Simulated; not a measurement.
**Br on Zr(0001), hcp start, 2x2 cell: photoemission fingerprints**

What would XPS and UPS show for Br on Zr(0001), hcp start, 2x2 cell?

Calculated with an electronic-structure code; DFT, PBE, plane-wave PAW, default files, scalar-relativistic, in the first sound run; inputs show where later runs differ.

## 1. The starting structure

The cell holds 4 atoms: 4 Zr. Its edges and angles: a = 3.230 Å, b = 3.230 Å, c = 22.755 Å, α = 90.0°, β = 90.0°, γ = 60.0°. It derives from Zr. Vacuum lies along c.

## 2. The clean face

The clean face is the reference for what the added atoms change.

Input file input.yaml:

```yaml
crystal:
  lattice:
    - [3.23, 0.0, 0.0]
    - [1.615, 2.7972620542, 0.0]
    - [0.0, 0.0, 22.755]
  atoms:
    - { symbol: Zr, position: [0.0, 0.0, 0.670402109] }
    - { symbol: Zr, position: [0.666666667, 0.666666667, 0.556800703] }
    - { symbol: Zr, position: [0.0, 0.0, 0.443199297] }
    - { symbol: Zr, position: [0.666666667, 0.666666667, 0.329597891] }
kpoints:
  mp_grid: { grid: [18, 18, 1] }
scf:
  occupations: { method: fermi_dirac, width: 0.05 }
  n_extra_bands: 12
hamiltonian:
  xc: pbe
  pseudopotentials: { kind: paw }
output:
  forces: true
  write_potential: true
  volumetric_format: []
  dos:
    projected: true
    de: 0.05
    e_range: [-30, 12]
    method: { smearing: { sigma: 0.1, scheme: gaussian } }
efield:
  axis: 3
  dipole_correction: true
relax:
  f_tol: 0.03
  max_steps: 50
  constraints: [{ sites: [2, 3] }]
```

Launch:

```
dft run input.yaml --threads 8 --pin off --max-ram 20480MiB --backend cpu --events-out ev --progress --plain --runs-dir out
```

Numbers of over 12 decimals in the logs are rounded to 6 here.

Log:

```text
scf.n_extra_bands = 12 over 24 filled bands (N_el = 48.0): the run solves 36 bands
Engine: dft, x86_64-unknown-linux-gnu
Pseudopotentials: kind: paw
Pseudopotential: Zr, paw, valence charge 12, recommended cutoff 420 eV (normal), Zr.paw
Functional definition: PBE
  parameter kappa = 0.804
  parameter beta = 0.066725
  exchange = pbe_x(kappa = kappa, mu = beta*pi^2/3)
  correlation = pbe_c(beta = beta)
Crystal: 4 atoms, lattice volume = 205.595 Å³
Basis set: ecut = 420 eV, 4109 PW (Γ), exchange–correlation on 48×48×320 points (8 copies of the dense FFT grid, shifted against one another)
Bands: 36, of which v1, the nominal top of the filled ones, is band 24 counted from 1 (23 counted from 0)
Symmetry: 6 space group operations
k-points: 37 of 324 (time reversal used)
Non-local potential: Zr, projectors of the file, l = 0: 3, l = 1: 2, l = 2: 2, l = 3: 2
PAW form: soft (Blöchl's): semilocal exchange-correlation on the pseudo side does not see the compensation charge
PAW one-centre angular grid: Zr, 590 points (default); XC on 64 Gauss nodes
Initial density: superposition of atomic densities (neutral atoms: chi_scale 0, normalization atom), corrected by the library's trained network
Initial wavefunctions: pseudopotential atomic-orbital guess
Functional: x = pbe(κ = 0.804, μ = 0.219515), c = pbe(β = 0.066725)
SCF iter   1: F=—  HF=-16733.460048 eV  |F-HF|=—  |Δ(HF+E_count)|=         —  Δρ=5.03e-3  dr2=5.61e-1  ethr=1.77e-3  p=0.000 e·Å  D=1.01e-13 V/Å  ΔV_dip=-0.00 eV  dr2_dipole=1.52e-5  V_vac-E_F(+/−)=4.14/4.14 eV  ⟨swp⟩=5.5  Hψ=5623  notcnv=0  defer=12
efield: sawtooth ramp at fractional position 0.9500 (placed from the atoms, in the widest stretch of the axis that holds none; the zero of the levels goes with the place), width 0.1000; the density the first Hamiltonian is built on has a dipole p = 0.000 e·Å; the dipole correction subtracts the counter field D = 1.01e-13 V/Å, which shifts the + side's vacuum level by -0.00 eV against the − side's; the planar-averaged density in the ramp window peaks in size at 7.5e-5 e/Å³
preconditioner: auto → LDOS  [metal: Δε(μ)=0.020 eV  Ē_g=3.546 eV  σ=0.050 eV  W_gap=0.10  n_scr=14 (ndim 8)  ℏωp=10.4 eV  f_vac=0.462  D(μ)=7.38/eV (n_scr^D=72)  β→1.0]
SCF iter   2: F=—  HF=-16733.448032 eV  |F-HF|=—  |Δ(HF+E_count)|=   1.20e-2  Δρ=1.31e-3  dr2=9.06e-3  ethr=1.17e-3  p=0.000 e·Å  D=1.84e-5 V/Å  ΔV_dip=-0.00 eV  dr2_dipole=1.40e-5  V_vac-E_F(+/−)=4.16/4.16 eV  ⟨swp⟩=1.4  Hψ=1648  notcnv=0  defer=34
SCF iter   3: F=—  HF=-16733.448413 eV  |F-HF|=—  |Δ(HF+E_count)|=   3.81e-4  Δρ=4.71e-4  dr2=3.19e-3  ethr=1.89e-5  p=0.000 e·Å  D=2.73e-6 V/Å  ΔV_dip=-0.00 eV  dr2_dipole=2.42e-7  V_vac-E_F(+/−)=4.17/4.17 eV  ⟨swp⟩=2.4  Hψ=1897  notcnv=0  defer=76
SCF iter   4: F=—  HF=-16733.448494 eV  |F-HF|=—  |Δ(HF+E_count)|=   8.05e-5  Δρ=1.88e-4  dr2=2.17e-4  ethr=6.64e-6  p=-0.000 e·Å  D=-2.79e-6 V/Å  ΔV_dip=0.00 eV  dr2_dipole=1.56e-8  V_vac-E_F(+/−)=4.17/4.17 eV  ⟨swp⟩=1.0  Hψ=1254  notcnv=0  defer=76
iter 5 did not close the SCF: its close was put off for the readings that it lacked (scf_convergence_deferred on its scf_iter line)
SCF iter   5: F=-16733.448502 eV  HF=-16733.448500 eV  |F-HF|=1.80e-6  |Δ(HF+E_count)|=   6.88e-6  Δρ=6.21e-5  dr2=1.18e-5  ethr=4.51e-7  p=-0.000 e·Å  D=-1.95e-6 V/Å  ΔV_dip=0.00 eV  dr2_dipole=9.87e-9  V_vac-E_F(+/−)=4.17/4.17 eV  ⟨swp⟩=2.1  Hψ=1652  notcnv=0  defer=76
SCF iter   6: F=-16733.448506 eV  HF=-16733.448506 eV  |F-HF|=3.81e-7  |Δ(HF+E_count)|=   5.38e-6  Δρ=2.07e-5  dr2=1.88e-6  ethr=2.45e-8  p=-0.000 e·Å  D=-9.53e-7 V/Å  ΔV_dip=0.00 eV  dr2_dipole=1.56e-9  V_vac-E_F(+/−)=4.17/4.17 eV  ⟨swp⟩=12.5  Hψ=10876  notcnv=0
WARN: efield: at this solve's end the planar-averaged density reaches 1.23e-5 e/Å³ inside the ramp window [0.9061, 0.0939] (bound 1e-5 e/Å³); the window's nearer edge stands 5.36 Å from this solve's nearest atom along the axis. Its work functions, free energy, forces, stress, dipole, levels and responses can be off, and this figure does not tell by how much. A short vacuum, a low `basis.ecutwfc` or `basis.ecutrho_ratio` and negative occupations (`scf.occupations.method`) can put density there. See the manual's quickstart, § The vacuum guard
SCF 1 converged in 6 iterations: F = -16733.448506 eV  dr2 = 1.88e-6
  greatest PAW one-centre occupation: 0.996 electrons in one spin orbital (limit 2), on the Zr atom at site 3 (counted from 0), in its partial waves of l = 0
relax step   1: F+E_penalty+E_count = -16733.44850620 eV  Δ(F+E_penalty+E_count) = +0.000e0 eV  max|allowed force component| = 6.210e-1 eV/Å  Δτ_max = 0.0000 Å  (6 SCF iters, dr2 threshold 2.25e-5 eV, accepted)
Initial density: handed on by an earlier stage of this run
Initial wavefunctions: those handed on with the density
SCF iter   1: F=—  HF=-16733.588640 eV  |F-HF|=—  |Δ(HF+E_count)|=         —  Δρ=8.11e-3  dr2=1.67e0  ethr=3.10e-3  p=-0.000 e·Å  D=-1.32e-6 V/Å  ΔV_dip=0.00 eV  dr2_dipole=1.89e-1  V_vac-E_F(+/−)=4.16/4.16 eV  ⟨swp⟩=3.8  Hψ=3386  notcnv=0  defer=66
efield: sawtooth ramp at fractional position 0.9500 (handed on by an earlier solve), width 0.1000; the density the first Hamiltonian is built on has a dipole p = -0.000 e·Å; the dipole correction subtracts the counter field D = -1.32e-6 V/Å, which shifts the + side's vacuum level by +0.00 eV against the − side's; the planar-averaged density in the ramp window peaks in size at 1.3e-5 e/Å³
preconditioner: auto → LDOS  [metal: Δε(μ)=0.012 eV  Ē_g=3.621 eV  σ=0.050 eV  W_gap=0.06  n_scr=14 (ndim 8)  ℏωp=10.4 eV  f_vac=0.468  D(μ)=6.92/eV (n_scr^D=58)  β→1.0]
SCF iter   2: F=—  HF=-16733.496095 eV  |F-HF|=—  |Δ(HF+E_count)|=   9.25e-2  Δρ=4.90e-3  dr2=2.39e-1  ethr=3.10e-3  p=0.011 e·Å  D=1.01e-2 V/Å  ΔV_dip=-0.23 eV  dr2_dipole=4.12e-2  V_vac-E_F(+/−)=3.95/4.18 eV  ⟨swp⟩=2.1  Hψ=2208  notcnv=0  defer=74
SCF iter   3: F=—  HF=-16733.477908 eV  |F-HF|=—  |Δ(HF+E_count)|=   1.82e-2  Δρ=1.97e-3  dr2=5.40e-2  ethr=4.98e-4  p=0.005 e·Å  D=4.81e-3 V/Å  ΔV_dip=-0.11 eV  dr2_dipole=9.21e-3  V_vac-E_F(+/−)=4.08/4.19 eV  ⟨swp⟩=2.6  Hψ=2081  notcnv=0  defer=74
SCF iter   4: F=—  HF=-16733.472885 eV  |F-HF|=—  |Δ(HF+E_count)|=   5.02e-3  Δρ=4.36e-4  dr2=5.42e-3  ethr=1.13e-4  p=0.005 e·Å  D=4.41e-3 V/Å  ΔV_dip=-0.10 eV  dr2_dipole=2.12e-3  V_vac-E_F(+/−)=4.09/4.19 eV  ⟨swp⟩=2.3  Hψ=1855  notcnv=0  defer=74
[...]
SCF iter   3: F=—  HF=-16733.493829 eV  |F-HF|=—  |Δ(HF+E_count)|=   3.51e-3  Δρ=7.23e-4  dr2=4.08e-3  ethr=1.16e-4  p=0.001 e·Å  D=1.27e-3 V/Å  ΔV_dip=-0.03 eV  dr2_dipole=1.04e-4  V_vac-E_F(+/−)=4.16/4.19 eV  ⟨swp⟩=2.0  Hψ=1980  notcnv=0  defer=73
SCF iter   4: F=—  HF=-16733.493109 eV  |F-HF|=—  |Δ(HF+E_count)|=   7.20e-4  Δρ=2.02e-4  dr2=1.56e-4  ethr=8.51e-6  p=0.001 e·Å  D=8.64e-4 V/Å  ΔV_dip=-0.02 eV  dr2_dipole=3.19e-5  V_vac-E_F(+/−)=4.17/4.19 eV  ⟨swp⟩=2.1  Hψ=1970  notcnv=0  defer=75
SCF iter   5: F=-16733.493143 eV  HF=-16733.493151 eV  |F-HF|=8.33e-6  |Δ(HF+E_count)|=   4.28e-5  Δρ=6.62e-5  dr2=1.64e-5  ethr=3.68e-8  p=0.001 e·Å  D=6.28e-4 V/Å  ΔV_dip=-0.01 eV  dr2_dipole=1.21e-6  V_vac-E_F(+/−)=4.17/4.18 eV  ⟨swp⟩=14.5  Hψ=11626  notcnv=0
WARN: efield: at this solve's end the planar-averaged density reaches 1.04e-5 e/Å³ inside the ramp window [0.9048, 0.0927] (bound 1e-5 e/Å³); the window's nearer edge stands 5.39 Å from this solve's nearest atom along the axis. Its work functions, free energy, forces, stress, dipole, levels and responses can be off, and this figure does not tell by how much. A short vacuum, a low `basis.ecutwfc` or `basis.ecutrho_ratio` and negative occupations (`scf.occupations.method`) can put density there. See the manual's quickstart, § The vacuum guard
SCF 3 converged in 5 iterations: F = -16733.493143 eV  dr2 = 1.64e-5
relax step   3: F+E_penalty+E_count = -16733.49314300 eV  Δ(F+E_penalty+E_count) = -2.055e-2 eV  max|allowed force component| = 6.888e-2 eV/Å  Δτ_max = 0.0614 Å  (5 SCF iters, dr2 threshold 1.77e-5 eV, accepted)
SCF iter   1: F=—  HF=-16733.494417 eV  |F-HF|=—  |Δ(HF+E_count)|=         —  Δρ=6.56e-4  dr2=1.44e-2  ethr=2.00e-4  p=0.001 e·Å  D=6.28e-4 V/Å  ΔV_dip=-0.01 eV  dr2_dipole=3.05e-3  V_vac-E_F(+/−)=4.17/4.18 eV  ⟨swp⟩=2.2  Hψ=2245  notcnv=0  defer=72
efield: sawtooth ramp at fractional position 0.9488 (handed on by an earlier solve), width 0.1000; the density the first Hamiltonian is built on has a dipole p = 0.001 e·Å; the dipole correction subtracts the counter field D = 6.28e-4 V/Å, which shifts the + side's vacuum level by -0.01 eV against the − side's; the planar-averaged density in the ramp window peaks in size at 1.0e-5 e/Å³
preconditioner: auto → LDOS  [metal: Δε(μ)=0.013 eV  Ē_g=3.573 eV  σ=0.050 eV  W_gap=0.07  n_scr=14 (ndim 8)  ℏωp=10.4 eV  f_vac=0.465  D(μ)=7.40/eV (n_scr^D=72)  β→1.0]
SCF iter   2: F=—  HF=-16733.493858 eV  |F-HF|=—  |Δ(HF+E_count)|=   5.59e-4  Δρ=3.31e-4  dr2=9.55e-4  ethr=3.00e-5  p=0.001 e·Å  D=1.10e-3 V/Å  ΔV_dip=-0.02 eV  dr2_dipole=1.00e-6  V_vac-E_F(+/−)=4.16/4.18 eV  ⟨swp⟩=1.0  Hψ=1628  notcnv=0  defer=72
SCF iter   3: F=—  HF=-16733.493818 eV  |F-HF|=—  |Δ(HF+E_count)|=   3.98e-5  Δρ=1.34e-4  dr2=1.77e-4  ethr=1.99e-6  p=0.001 e·Å  D=8.84e-4 V/Å  ΔV_dip=-0.02 eV  dr2_dipole=2.48e-6  V_vac-E_F(+/−)=4.16/4.18 eV  ⟨swp⟩=2.1  Hψ=1839  notcnv=0  defer=72
SCF iter   4: F=—  HF=-16733.493799 eV  |F-HF|=—  |Δ(HF+E_count)|=   1.94e-5  Δρ=2.85e-5  dr2=8.63e-6  ethr=3.69e-7  p=0.001 e·Å  D=9.43e-4 V/Å  ΔV_dip=-0.02 eV  dr2_dipole=9.20e-7  V_vac-E_F(+/−)=4.16/4.18 eV  ⟨swp⟩=2.2  Hψ=1732  notcnv=0  defer=72
SCF iter   5: F=—  HF=-16733.493673 eV  |F-HF|=—  |Δ(HF+E_count)|=   1.26e-4  Δρ=8.76e-6  dr2=3.06e-7  ethr=1.80e-8  p=0.001 e·Å  D=9.68e-4 V/Å  ΔV_dip=-0.02 eV  dr2_dipole=4.04e-10  V_vac-E_F(+/−)=4.16/4.18 eV  ⟨swp⟩=1.7  Hψ=1507  notcnv=0  defer=72
SCF iter   6: F=-16733.493673 eV  HF=-16733.493673 eV  |F-HF|=4.33e-9  |Δ(HF+E_count)|=   9.12e-8  Δρ=2.43e-6  dr2=2.10e-8  ethr=2.08e-10  p=0.001 e·Å  D=9.75e-4 V/Å  ΔV_dip=-0.02 eV  dr2_dipole=1.42e-9  V_vac-E_F(+/−)=4.16/4.18 eV  ⟨swp⟩=12.7  Hψ=9100  notcnv=0
WARN: efield: at this solve's end the planar-averaged density reaches 1.02e-5 e/Å³ inside the ramp window [0.9048, 0.0927] (bound 1e-5 e/Å³); the window's nearer edge stands 5.39 Å from this solve's nearest atom along the axis. Its work functions, free energy, forces, stress, dipole, levels and responses can be off, and this figure does not tell by how much. A short vacuum, a low `basis.ecutwfc` or `basis.ecutrho_ratio` and negative occupations (`scf.occupations.method`) can put density there. See the manual's quickstart, § The vacuum guard
SCF 4 converged in 6 iterations: F = -16733.493673 eV  dr2 = 2.10e-8
relax step   4: F+E_penalty+E_count = -16733.49367287 eV  Δ(F+E_penalty+E_count) = -5.299e-4 eV  max|allowed force component| = 2.473e-2 eV/Å  Δτ_max = 0.0110 Å  (6 SCF iters, accepted)
NSCF: frozen V_eff on 37 k-points
the band table was solved once a step of the walk had ended and its energy, with any forces and stress, was formed, with the checks that follow a solve (6173 applications of the Hamiltonian). They found nothing against the state; the energy, forces and stress were not computed again (output.eigenvalues in the input reference)
WARN: The output density's exchange-correlation potential varies sharply where the density is thin. Do not read a vacuum level from v_tot or v_xc, or from such a field of the output density. On a cell that repeats whose density bears no net charge and no dipole along the vacuum's axis use v_es (v_loc + v_h of the components); under efield.dipole_correction with no amplitude use v_es + v_field, which holds any externa [...]
SCF converged after 6 iterations
Free energy (F): -16733.493673 eV
Harris-Foulkes:  -16733.493673 eV  (|F-HF|=4.33e-9)
Internal energy: -16733.434026 eV  (E = F + TS)
E sigma→0 (E₀):  -16733.463850 eV
Entropy (-TS):   -0.059646 eV (-14.912 meV/atom)
Fermi energy:    4.185519 eV
Dipole field:    D = 0.001025 V/Å  (p = 0.001164 e·Å, saw-weighted, corrected)
Work function:   Φ+ = 4.1589 eV   Φ− = 4.1823 eV
Levels:          The Fermi level and band energies are counted from a zero that moves with the ramp; work functions are not
Vacuum region:   at the solve's end the planar-averaged density reaches 1.02e-5 e/Å³ inside the ramp window [0.9048, 0.0927] (bound 1e-5 e/Å³)
--- Per-component energies (eV) ---
  E_band       = -857.750131
  E_kinetic    = 1325.804289
  E_local      = -29614.392172  (includes V_loc(G=0)·N_el)
  E_nonlocal   = 323.541959
  E_hartree    = 14094.152964
  E_xc         = -642.804210
  E_vxc        = -758.561523  (∫ρ·V_xc dr)
  E_paw        = -11816.647276  (= ΣΔE_a)
  E_vpaw       = -322.451350  (= ΣTr[D̂ρ^β])
  E_aug_tail   = 0.000098  (compensation charges beyond the density's cutoff)
  E_efield     = 0.000001  (sawtooth field / dipole correction)
  E_vefield    = -0.001702  (∫n·V_field dr)
  E_ewald      = 9596.910322
  E_smearing   = -0.059646  (= −TS)
  E_closure    = -0.000000  (closes the sum)
  Σ components = -16733.493673   (vs F -16733.493673, Δ=0.00e0)
--- Forces (eV/Å), atoms counted from 1 ---
  atom   1  Zr    -0.00000000     0.00000000     0.00304958
  atom   2  Zr     0.00000000    -0.00000000    -0.02472732
  atom   3  Zr     0.00000000     0.00000000    -0.50665700
  atom   4  Zr    -0.00000000     0.00000000     0.52829718
  max |Σ_I F_I| component: 3.76e-5 eV/Å
--- Band table (eV; the first three rows and the last of 37) ---
  k-point 0: bands = [... 20 lower, 3.9329, 4.2358, 4.7262, 4.8150, 4.9547, 4.9547, 5.0520, 5.0520, ... 8 higher]
  k-point 1: bands = [... 20 lower, 3.8918, 4.2370, 4.6202, 4.6880, 4.9041, 5.0092, 5.0217, 5.1219, ... 8 higher]
  k-point 2: bands = [... 20 lower, 3.7568, 4.1526, 4.3788, 4.4838, 4.6935, 4.8426, 5.1105, 5.2078, ... 8 higher]
  k-point 36: bands = [... 20 lower, 3.1487, 3.3630, 3.4368, 4.2308, 4.2468, 4.2951, 4.3473, 4.4526, ... 8 higher]
--- Relaxed structure (4 steps of the walk, 4 accepted, 0 SCFs on fresh bases) ---
  F+E_penalty+E_count = -16733.49367287 eV   max|allowed force component| = 2.473e-2 eV/Å
  atoms:
    - { symbol: Zr, position: [7.259945355846262e-19, 0, 0.667617] }
    - { symbol: Zr, position: [0.666667, 0.666667, 0.560772] }
    - { symbol: Zr, position: [0.0, 0.0, 0.443199] }
    - { symbol: Zr, position: [0.666667, 0.666667, 0.329598] }
```

Wall time 7.5 s (8 threads of Intel Xeon Platinum 8559C (Emerald Rapids), shared host); peak memory 1.1 GiB.

The steps of the relaxation:

| step | energy less that of the first step (eV) | largest force component (eV/Å) |
| --- | --- | --- |
| 1 | 0.0000 | 0.6210 |
| 2 | -0.0241 | 0.5316 |
| 3 | -0.0446 | 0.0689 |
| 4 | -0.0452 | 0.0247 |

The run keeps the 6 symmetry operations that it works with, so distortions that break them were not tested.

The atoms that moved most (Å):

| atom | dx | dy | dz | length |
| --- | --- | --- | --- | --- |
| Zr2 | 0.000 | 0.000 | 0.090 | 0.090 |
| Zr1 | 0.000 | 0.000 | -0.063 | 0.063 |

Final coordinates:

```xyz
4
Lattice="3.2300 0.0000 0.0000 1.6150 2.7973 0.0000 0.0000 0.0000 22.7550" Properties=species:S:1:pos:R:3
Zr    0.0000    0.0000   15.1916
Zr    3.2300    1.8648   12.7604
Zr    0.0000    0.0000   10.0850
Zr    3.2300    1.8648    7.5000
```

This step gave:

- free energy: -16733.4937 eV
- energy at zero smearing: -16733.4638 eV
- smearing term TS: 0.05965 eV
- Fermi energy: 4.186 eV
- symmetry operations: 6
- zero of energy: Fermi level
- share of occupied states in no projected shell: 0.0069 of the occupied states in the window
- DOS at the Fermi level: 7.377 states/eV/cell
- work function, upper face: 4.159 eV
- work function, lower face: 4.181 eV

Simulated valence spectra by photon energy, shown to 13 eV, since a deeper line would dwarf them at some energies; the 100 % can be that line's tail at the edge; this run's widths, added to any smearing of the DOS itself: Gaussian 0.3 eV, Lorentzian 0.2 eV. Intensity against binding energy, zero at the Fermi level; values in % of the maximum within 13 eV:

| binding energy (eV) | 21.2 eV | 40.8 eV | 60 eV | 1486.7 eV | 8047.8 eV |
| --- | --- | --- | --- | --- | --- |
| -1.0 | 2.18 | 2.26 | 2.29 | 2.30 | 2.20 |
| -0.5 | 5.69 | 5.88 | 5.91 | 5.83 | 5.07 |
| 0.0 | 49.9 | 51.7 | 51.7 | 50.1 | 40.4 |
| 0.5 | 75.7 | 77.1 | 77.5 | 76.2 | 62.4 |
| 1.0 | 96.3 | 97.2 | 96.7 | 95.1 | 68.0 |
| 1.5 | 70.7 | 72.0 | 71.6 | 70.0 | 52.6 |
| 2.0 | 73.3 | 72.9 | 75.1 | 77.2 | 86.5 |
| 2.5 | 53.1 | 53.9 | 58.3 | 60.7 | 99.9 |
| 3.0 | 18.1 | 19.0 | 23.7 | 26.8 | 77.4 |
| 3.5 | 5.45 | 6.20 | 9.75 | 12.1 | 52.5 |
| 4.0 | 2.38 | 2.96 | 5.73 | 7.70 | 40.0 |
| 4.5 | 1.25 | 1.64 | 3.39 | 4.79 | 26.1 |
| 5.0 | 0.755 | 1.01 | 2.11 | 3.08 | 16.9 |
| 5.5 | 0.506 | 0.604 | 0.834 | 1.10 | 3.99 |
| 6.0 | 0.383 | 0.455 | 0.533 | 0.678 | 1.71 |
| 6.5 | 0.304 | 0.373 | 0.422 | 0.551 | 1.25 |
| 7.0 | 0.248 | 0.318 | 0.354 | 0.479 | 1.04 |
| 7.5 | 0.207 | 0.278 | 0.307 | 0.432 | 0.924 |
| 8.0 | 0.176 | 0.249 | 0.273 | 0.401 | 0.857 |
| 8.5 | 0.151 | 0.227 | 0.249 | 0.381 | 0.818 |
| 9.0 | 0.131 | 0.211 | 0.230 | 0.369 | 0.799 |
| 9.5 | 0.115 | 0.199 | 0.217 | 0.362 | 0.794 |
| 10.0 | 0.102 | 0.190 | 0.208 | 0.360 | 0.799 |
| 10.5 | 0.0905 | 0.185 | 0.201 | 0.362 | 0.814 |
| 11.0 | 0.0812 | 0.181 | 0.197 | 0.368 | 0.837 |
| 11.5 | - | 0.179 | 0.196 | 0.377 | 0.867 |
| 12.0 | - | 0.179 | 0.196 | 0.389 | 0.904 |
| 12.5 | - | 0.181 | 0.198 | 0.405 | 0.949 |

Maxima picked by a test of local sharpness, so broad peaks and shoulders can be missing; peaks within 0.45 eV of a curve's cut are left out. Valence peaks, by row:

| photon energy (eV) | binding energy (eV) | height (% of the maximum within 13 eV) | main shell | its share (%) |
| --- | --- | --- | --- | --- |
| 21.2 | 2 | 73.53 | Zr 4d | 99.65 |
| 21.2 | 0.85 | 100 | Zr 4d | 99.72 |
| 21.2 | 0.25 | 71.88 | Zr 4d | 99.65 |
| 40.8 | 26.7 | 656.3 | Zr 4p | 99.54 |
| 40.8 | 2 | 73.18 | Zr 4d | 98.51 |
| 40.8 | 0.9 | 100 | Zr 4d | 99.22 |
| 40.8 | 0.25 | 74.79 | Zr 4d | 99.1 |
| 60 | 26.7 | 726.8 | Zr 4p | 99.53 |
| 60 | 2.05 | 75.44 | Zr 4d | 92.24 |
| 60 | 0.85 | 100 | Zr 4d | 96.08 |
| 60 | 0.25 | 75.04 | Zr 4d | 95.74 |
| 1487 | 26.7 | 1877 | Zr 4p | 99.81 |
| 1487 | 2 | 77.46 | Zr 4d | 89.04 |
| 1487 | 0.85 | 100 | Zr 4d | 94.1 |
| 1487 | 0.25 | 72.04 | Zr 4d | 93.1 |
| 8048 | 26.7 | 4721 | Zr 4p | 99.84 |
| 8048 | 2.5 | 100 | Zr 5s | 79.06 |
| 8048 | 0.8 | 77.01 | Zr 4d | 49.44 |

The planar mean, electrostatic potential oscillates, so the rows of the table below give means over windows of 1 Å about each position, cut where the curve ends. Its maxima inside the range that stand out by 2 % of the span (Å: eV): 8.8: -0.0689, 11.4: 0.223, 13.9: -1.02. Its minima: 7.5: -18.1, 10.1: -17.9, 12.8: -17.8, 15.2: -18.1.

From the Fermi level. The planar mean, electrostatic potential by z; means over each step:

| z (Å) | planar mean, electrostatic potential (eV) |
| --- | --- |
| 0 | 4.17 |
| 1 | 4.18 |
| 2 | 4.18 |
| 3 | 4.18 |
| 4 | 4.15 |
| 5 | 3.85 |
| 6 | 1.57 |
| 7 | -10.9 |
| 8 | -10.5 |
| 9 | -2.32 |
| 10 | -15.2 |
| 11 | -3.98 |
| 12 | -6.20 |
| 13 | -14.0 |
| 14 | -2.70 |
| 15 | -14.7 |
| 16 | -5.74 |
| 17 | 2.77 |
| 18 | 3.99 |
| 19 | 4.14 |
| 20 | 4.16 |
| 21 | 4.16 |
| 22 | 4.16 |

The spectra weight each projected shell by its atomic cross section (Dirac–Hartree–Slater) and angular factor, for linear light with the analyser at 0° from the polarisation. Broadening, on top of any smearing of the DOS itself: a Gaussian of 0.3 eV and a Lorentzian of 0.2 eV plus 0 times the binding energy (full widths), Fermi edge at 300 K. Each atom is damped by exp[−depth/(λ cos θ)], θ = 45° from the normal, λ from the universal curve. Curves are cut 10 eV under the photon energy, above any shell that the free atom's threshold puts out of reach, or at the lower edge of the window: 11.2 eV at 21.2 eV, 29.1 eV at 40.8 eV, 29.1 eV at 60 eV, 29.1 eV at 1486.7 eV and 29.1 eV at 8047.8 eV. Dipole terms alone, which is rough above 3 keV; no background, satellites or final-state effects.

How the area divides among the shells (%):

| shell | 21.2 eV | 40.8 eV | 60 eV | 1486.7 eV | 8047.8 eV |
| --- | --- | --- | --- | --- | --- |
| Zr 5s | 0.3 | 0.4 | 2.0 | 1.4 | 4.2 |
| Zr 4p | 0.0 | 75.9 | 76.9 | 89.3 | 94.2 |
| Zr 4d | 99.5 | 23.7 | 21.0 | 9.2 | 1.6 |

At the Fermi level the DOS is 7.38 states/eV a cell, and on the broadened curves Zr 4d holds 86 % of the total there.

[end of part 1 of 5]

[Logs are printed without paths, hosts, clocks, repeated set-up lines and the standing remarks that a program may print on its own settings, such as how far it seeks lower states.]

[Hosts, paths, dates, database ids (printed as entryN), source tags and the programs' standing remarks are cut or masked in the printed files.]

[Maps of the electrostatic potential energy from the program leave out the sawtooth potential of an applied field or a dipole correction, so their vacuum need not be flat; work functions include it.]
